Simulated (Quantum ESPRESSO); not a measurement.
# PtSe2 (Fm-3m): zone-centre phonons, part 2 of 2

Which modes does PtSe2 (Fm-3m) have at the zone centre?

Quantum ESPRESSO 7.5; DFT LDA, scalar-relativistic, plane waves, GBRV ultrasoft pseudopotentials.

So far. Step 2 (A probe with smearing): No gap opens on this mesh, so smearing is kept; the start stands at -2.7 GPa. Step 4 (Ground state): The cell stands at -0.0030 GPa, close enough for phonons. The relaxed cell has a = 6.153 Å (conventional setting).

The structure was built from a prototype and need not be the compound's stable phase.

### 5. Linear response at Γ

At q = 0 one unit cell holds all displacements; symmetry groups them into irreducible representations that are solved one by one. With smeared occupations no response to a homogeneous field can be asked.

The input, ph.in:

```
phonons
 &inputph
    prefix='x',
    outdir='./tmp',
    fildyn='g.dyn',
    tr2_ph=1.0d-18,
    alpha_mix(1)=0.4,
    nmix_ph=8,
 /
0.000000000000 0.000000000000 0.000000000000
```

The run is started by

```console
OMP_NUM_THREADS=1 mpirun -n 4 ph.x -nk 4 -in ph.in > ph.out
```

The program printed:

```text
[banners, grids, parts of the stress and lines that vanish by symmetry left out]
[banner, memory and clock lines left out]
Program PHONON v.7.5

     ./tmp/x.save/

     IMPORTANT: XC functional enforced from input :
     Exchange-correlation= PZ
                           (   1   1   0   0   0   0   0)
     Any further DFT definition will be discarded
     Please, verify this is what you really want

     G-vector sticks info

     negative rho (up, down):  1.725E-01 0.000E+00
     Reading collected, re-writing distributed wavefunctions in ./tmp/

     Number and degeneracy of irreps per q-point
       N         xq(1)         xq(2)         xq(3)   N irreps
       1   0.000000000   0.000000000   0.000000000       3
        3   3   3

     Calculation of q =    0.0000000   0.0000000   0.0000000

     phonons

     bravais-lattice index     =            0
     lattice parameter (alat)  =       8.2212  a.u.
     unit-cell volume          =     392.9105 (a.u.)^3
     number of atoms/cell      =            3
     number of atomic types    =            2
     kinetic-energy cut-off    =      40.0000  Ry
     charge density cut-off    =     240.0000  Ry
     convergence threshold     =      1.0E-18
     beta                      =       0.4000
     number of iterations used =            8
     Exchange-correlation= PZ
                           (   1   1   0   0   0   0   0)

     celldm(1)=    8.22122  celldm(2)=    0.00000  celldm(3)=    0.00000
     celldm(4)=    0.00000  celldm(5)=    0.00000  celldm(6)=    0.00000

     crystal axes: (cart. coord. in units of alat)
               a(1) = ( -0.7071  0.0000  0.7071 )
               a(2) = (  0.0000  0.7071  0.7071 )
               a(3) = ( -0.7071  0.7071  0.0000 )

     reciprocal axes: (cart. coord. in units 2 pi/alat)
               b(1) = ( -0.7071 -0.7071  0.7071 )
               b(2) = (  0.7071  0.7071  0.7071 )
               b(3) = ( -0.7071  0.7071 -0.7071 )

     Atoms inside the unit cell:

     Cartesian axes

     site n.  atom      mass           positions (alat units)
        1  Pt    195.0840   tau(    1) = (    0.00000    0.00000    0.00000  )
        2  Se     78.9710   tau(    2) = (   -1.06066    1.06066    1.06066  )
        3  Se     78.9710   tau(    3) = (   -0.35355    0.35355    0.35355  )

     Computing dynamical matrix for
                    q = (   0.0000000   0.0000000   0.0000000 )

     49 Sym.Ops. (with q -> -q+G )

     G cutoff =  410.8884  (  24693 G-vectors)     FFT grid: ( 45, 45, 45)
     G cutoff =  273.9256  (  13443 G-vectors)  smooth grid: ( 36, 36, 36)

     number of k points=    29  Marzari-Vanderbilt smearing, width (Ry)=  0.0200
                       cart. coord. in units 2pi/alat
        k(    1) = (   0.0000000   0.0000000   0.0000000), wk =   0.0039062
        k(    2) = (  -0.0883883   0.0883883  -0.0883883), wk =   0.0312500
        k(    3) = (  -0.1767767   0.1767767  -0.1767767), wk =   0.0312500
        [... further k-points left out ...]

     PseudoPot. # 1 for Pt read from file:
     ./pseudo/Pt.upf
     Pseudo is Ultrasoft + core correction, Zval = 16.0
     Using radial grid of  985 points,  6 beta functions with:
                l(1) =   0
                l(2) =   0
                l(3) =   1
                l(4) =   1
                l(5) =   2
                l(6) =   2
     Q(r) pseudized with  8 coefficients,  rinner =    1.300   1.300   1.300
                                                       1.300   1.300

     PseudoPot. # 2 for Se read from file:
     ./pseudo/Se.upf
     Pseudo is Ultrasoft + core correction, Zval =  6.0
     Using radial grid of  877 points,  6 beta functions with:
                l(1) =   0
                l(2) =   0
                l(3) =   1
                l(4) =   1
                l(5) =   2
                l(6) =   2
     Q(r) pseudized with  8 coefficients,  rinner =    1.300   1.300   1.300
                                                       1.300   1.300

     Mode symmetry, O_h (m-3m)  point group:

     Atomic displacements:
     There are    3 irreducible representations

     Representation     1      3 modes -  To be done

     Representation     2      3 modes -  To be done

     Representation     3      3 modes -  To be done

     Alpha used in Ewald sum =   2.3000

     negative rho (up, down):  1.725E-01 0.000E+00

     Representation #   1 modes #   1   2   3

     Self-consistent Calculation
      iter #   1   av.it.:   6.2
      thresh= 1.000E-02 alpha_mix =  0.400 |ddv_scf|^2 =  1.101E-07
      iter #   2   av.it.:  16.0
      thresh= 3.318E-05 alpha_mix =  0.400 |ddv_scf|^2 =  9.822E-09
      iter #   3   av.it.:  16.1
      thresh= 9.911E-06 alpha_mix =  0.400 |ddv_scf|^2 =  1.213E-09
      iter #   4   av.it.:  17.0
      thresh= 3.483E-06 alpha_mix =  0.400 |ddv_scf|^2 =  4.741E-12
      iter #   5   av.it.:  17.7
      thresh= 2.177E-07 alpha_mix =  0.400 |ddv_scf|^2 =  1.317E-13
      iter #   6   av.it.:  17.5
      thresh= 3.629E-08 alpha_mix =  0.400 |ddv_scf|^2 =  1.719E-15
      iter #   7   av.it.:  18.1
      thresh= 4.146E-09 alpha_mix =  0.400 |ddv_scf|^2 =  8.616E-17
      iter #   8   av.it.:  17.6
      thresh= 9.282E-10 alpha_mix =  0.400 |ddv_scf|^2 =  1.087E-18
      iter #   9   av.it.:  16.1
      thresh= 1.043E-10 alpha_mix =  0.400 |ddv_scf|^2 =  1.307E-19

     End of self-consistent calculation

     Convergence has been achieved

     Representation #   2 modes #   4   5   6

     Self-consistent Calculation
      iter #   1   av.it.:   5.9
      thresh= 1.000E-02 alpha_mix =  0.400 |ddv_scf|^2 =  3.416E-08
      iter #   2   av.it.:  16.9
      thresh= 1.848E-05 alpha_mix =  0.400 |ddv_scf|^2 =  6.572E-09
      iter #   3   av.it.:  16.5
      thresh= 8.107E-06 alpha_mix =  0.400 |ddv_scf|^2 =  7.950E-10
      iter #   4   av.it.:  17.0
      thresh= 2.820E-06 alpha_mix =  0.400 |ddv_scf|^2 =  1.819E-11
      iter #   5   av.it.:  17.6
      thresh= 4.265E-07 alpha_mix =  0.400 |ddv_scf|^2 =  5.206E-13
[...]
End of self-consistent calculation

     Convergence has been achieved

     Representation #   3 modes #   7   8   9

     Self-consistent Calculation
[...]
iter #   4   av.it.:  17.4
      thresh= 5.795E-06 alpha_mix =  0.400 |ddv_scf|^2 =  5.116E-11
      iter #   5   av.it.:  17.4
      thresh= 7.153E-07 alpha_mix =  0.400 |ddv_scf|^2 =  1.269E-12
      iter #   6   av.it.:  17.3
      thresh= 1.126E-07 alpha_mix =  0.400 |ddv_scf|^2 =  8.769E-14
      iter #   7   av.it.:  17.4
      thresh= 2.961E-08 alpha_mix =  0.400 |ddv_scf|^2 =  3.546E-15
      iter #   8   av.it.:  18.1
      thresh= 5.955E-09 alpha_mix =  0.400 |ddv_scf|^2 =  1.334E-16
      iter #   9   av.it.:  17.6
      thresh= 1.155E-09 alpha_mix =  0.400 |ddv_scf|^2 =  2.044E-18
      iter #  10   av.it.:  17.7
      thresh= 1.430E-10 alpha_mix =  0.400 |ddv_scf|^2 =  2.125E-20

     End of self-consistent calculation

     Convergence has been achieved

     Number of q in the star =    1
     List of q in the star:
          1   0.000000000   0.000000000   0.000000000

     Diagonalizing the dynamical matrix

     q = (    0.000000000   0.000000000   0.000000000 )

 **************************************************************************
     freq (    1) =      -1.447076 [THz] =     -48.269265 [cm-1]
     freq (    2) =      -1.447076 [THz] =     -48.269265 [cm-1]
     freq (    3) =      -1.447076 [THz] =     -48.269265 [cm-1]
     freq (    4) =      -0.176114 [THz] =      -5.874518 [cm-1]
     freq (    5) =      -0.176114 [THz] =      -5.874518 [cm-1]
     freq (    6) =      -0.176114 [THz] =      -5.874518 [cm-1]
     freq (    7) =       2.469807 [THz] =      82.383896 [cm-1]
     freq (    8) =       2.469807 [THz] =      82.383896 [cm-1]
     freq (    9) =       2.469807 [THz] =      82.383896 [cm-1]
 **************************************************************************

     Mode symmetry, O_h (m-3m)  point group:

     freq (   1-   3) =        -48.3  [cm-1]   --> T_1u G_15  G_4- I
     freq (   4-   6) =         -5.9  [cm-1]   --> T_1u G_15  G_4- I
     freq (   7-   9) =         82.4  [cm-1]   --> T_2g G_25' G_5+ R
```

Wall time 3.1 min (4 MPI ranks of Arm Neoverse V2, shared host); 13 min of CPU time.

Read from the output:

* largest acoustic frequency at the zone centre before the sum rule: -5.87 cm⁻¹
* highest optical zone-centre mode (no LO-TO term): 82.38 cm⁻¹
* lowest optical zone-centre mode: -48.27 cm⁻¹

The acoustic modes at Γ come out as far as 5.9 cm⁻¹ from zero, where they should vanish, a small numerical error. The lowest optical mode is imaginary, 48i cm⁻¹, an instability at this level and on this k mesh.

### 6. Zone-centre analysis

A rigid shift of the crystal must cost nothing, but grids and finite bases break this; the acoustic sum rule is imposed before the matrix is diagonalised again.

The input, dynmat.in:

```
 &input
    fildyn='g.dyn',
    asr='simple',
    fileig='dynmat.eig',
 /
```

The run is started by

```console
dynmat.x -in dynmat.in > dynmat.out
```

The program printed:

```text
[banner, memory and clock lines left out]
Program DYNMAT v.7.5

     Reading Dynamical Matrix from file g.dyn
     ...Force constants read
     ...epsilon and Z* not read (not found on file)
     A direction for q was not specified:TO-LO splitting will be absent

     Polarizability (A^3 units)
     multiply by 1.000000 for Clausius-Mossotti correction
         0.000000    0.000000    0.000000
         0.000000    0.000000    0.000000
         0.000000    0.000000    0.000000

     IR activities are in (D/A)^2/amu units

# mode   [cm-1]    [THz]      IR
    1    -47.91   -1.4362    0.0000
    2    -47.91   -1.4362    0.0000
    3    -47.91   -1.4362    0.0000
    4      0.00    0.0000    0.0000
    5      0.00    0.0000    0.0000
    6      0.00    0.0000    0.0000
    7     82.60    2.4764    0.0000
    8     82.60    2.4764    0.0000
    9     82.60    2.4764    0.0000

[cm-1]
[end of the log left out, with the tail of the file of modes that dynmat.x writes under the same name]
```

The job ended after 0.47 s (1 thread).

Numbers from this step:

```
highest optical zone-centre mode (no LO-TO term) : 82.6 cm⁻¹
lowest optical zone-centre mode                  : -47.91 cm⁻¹
```

Unit eigenvectors of the mass-weighted matrix after the sum rule; no LO-TO term. Modes at Γ, with each element's share of the kinetic energy (negative means imaginary):

```csv
mode,frequency (cm⁻¹),Pt %,Se %
1,-47.9,45,55
2,-47.9,45,55
3,-47.9,45,55
4,0.0,55,45
5,0.0,55,45
6,0.0,55,45
7,82.6,0,100
8,82.6,0,100
9,82.6,0,100
```

Displacements in mode 2 (-47.9 cm⁻¹), the largest set to 1:
```
Pt1  0.63  0.81 -0.01
Se2 -0.77 -1.00  0.02
Se3 -0.77 -1.00  0.02
```

Displacements in mode 8 (82.6 cm⁻¹), the largest set to 1:
```
Pt1  0.00  0.00  0.00
Se2  0.00  0.00  1.00
Se3  0.00  0.00 -1.00
```

The rule also moves an optical mode by 0.4 cm⁻¹.

### 7. Sum rules set otherwise (asr crystal)

The rule can be imposed in more than one way; the choices should agree where the raw error is small.

The input, dynmat.in:

```
 &input
    fildyn='g.dyn',
    asr='crystal',
    fileig='dynmat.eig',
 /
```

The run is started by

```console
dynmat.x -in dynmat.in > dynmat.out
```

The program printed:

```text
[banner, memory and clock lines left out]
Program DYNMAT v.7.5

     Reading Dynamical Matrix from file g.dyn
     ...Force constants read
     ...epsilon and Z* not read (not found on file)
     Acoustic Sum Rule: || Z*(ASR) - Z*(orig)|| =    0.000000E+00
     Acoustic Sum Rule: ||dyn(ASR) - dyn(orig)||=    6.171764E-04
     A direction for q was not specified:TO-LO splitting will be absent

     Polarizability (A^3 units)
     multiply by 1.000000 for Clausius-Mossotti correction
         0.000000    0.000000    0.000000
         0.000000    0.000000    0.000000
         0.000000    0.000000    0.000000

     IR activities are in (D/A)^2/amu units

# mode   [cm-1]    [THz]      IR
    1    -48.32   -1.4487    0.0000
    2    -48.32   -1.4487    0.0000
    3    -48.32   -1.4487    0.0000
    4     -0.00   -0.0000    0.0000
    5      0.00    0.0000    0.0000
    6      0.00    0.0000    0.0000
    7     82.38    2.4698    0.0000
    8     82.38    2.4698    0.0000
    9     82.38    2.4698    0.0000

[end of the log left out, with the tail of the file of modes that dynmat.x writes under the same name]
```

Wall time 0.47 s (1 thread).

Read from the output:

| Item | Value |
| --- | --- |
| highest optical zone-centre mode (no LO-TO term) | 82.38 cm⁻¹ |
| lowest optical zone-centre mode | -48.32 cm⁻¹ |

Zone-centre frequencies as printed; negative means imaginary. Modes:

```csv
mode,frequency (cm⁻¹)
1,-48.32
2,-48.32
3,-48.32
4,0
5,0
6,0
7,82.38
8,82.38
9,82.38
```

Against the first rule no mode moves by more than 0.5 cm⁻¹.

### 8. Sum rules set otherwise: a sum rule for molecules or wires on a crystal

This rule also removes rotations, which suits molecules and not a crystal; it is tried to see the harm.

The input, dynmat.in:

```
 &input
    fildyn='g.dyn',
    asr='zero-dim',
    fileig='dynmat.eig',
 /
```

The run is started by

```console
dynmat.x -in dynmat.in > dynmat.out
```

The program printed:

```text
[banner, memory and clock lines left out]
Program DYNMAT v.7.5

     Reading Dynamical Matrix from file g.dyn
     ...Force constants read
     ...epsilon and Z* not read (not found on file)
     Acoustic Sum Rule: || Z*(ASR) - Z*(orig)|| =    0.000000E+00
     Acoustic Sum Rule: ||dyn(ASR) - dyn(orig)||=    6.333002E-02
     A direction for q was not specified:TO-LO splitting will be absent

     Polarizability (A^3 units)
     multiply by 1.000000 for Clausius-Mossotti correction
         0.000000    0.000000    0.000000
         0.000000    0.000000    0.000000
         0.000000    0.000000    0.000000

     IR activities are in (D/A)^2/amu units

# mode   [cm-1]    [THz]      IR
    1    -48.32   -1.4487    0.0000
    2     -0.00   -0.0000    0.0000
    3     -0.00   -0.0000    0.0000
    4     -0.00   -0.0000    0.0000
    5      0.00    0.0000    0.0000
    6      0.00    0.0000    0.0000
    7     42.92    1.2866    0.0000
    8     42.92    1.2866    0.0000
    9     82.38    2.4698    0.0000

[end of the log left out, with the tail of the file of modes that dynmat.x writes under the same name]
```

Run time: 0.47 s. Hardware: 1 thread.

The run ended normally, but on settings that are not sound.

The fault: a sum rule for molecules or wires on a crystal; 2 optical modes are projected out to zero frequency, as if they were rotations.

For a crystal the rule has to be 'simple' or 'crystal'.

Zone-centre frequencies as printed; negative means imaginary. Modes:

```csv
mode,frequency (cm⁻¹)
1,-48.32
2,0
3,0
4,0
5,0
6,0
7,42.92
8,42.92
9,82.38
```

### 9. Results

| Property | Result |
| --- | --- |
| space group after relaxation | Fm-3m |
| volume per atom | 19.4 Å³ |
| highest optical zone-centre mode (no LO-TO term) | 82.6 cm⁻¹ |
| lowest optical zone-centre mode | -47.9 cm⁻¹ |
| imaginary optical modes at the zone centre (no q mesh in this session) | yes |

In words: At the LDA level the optical modes of PtSe2 (Fm-3m) at the zone centre run from 48i to 83 cm⁻¹, so the structure is a saddle point, with 3 modes beyond 10i cm⁻¹ there. Of the 6 optical modes, 3 are infrared active alone and 3 are Raman active alone; inversion symmetry keeps the two sets apart. These are harmonic frequencies at zero temperature: anharmonic shifts and linewidths and thermal expansion are left out. Spin-orbit coupling is left out, which can matter for the heavy elements here. In a metal the frequencies hang on the k mesh and the smearing, most of all near Kohn anomalies. The structure is a hypothetical one, built on a prototype.

[Host names and launcher messages were left out of these logs when they were recorded.]

[Logs are printed without paths, hosts, clocks, repeated set-up lines and the standing remarks that a program may print on its own settings, such as how far it seeks lower states.]

[Hosts, paths, dates, database ids (printed as entryN), source tags and the programs' standing remarks are cut or masked in the printed files.]
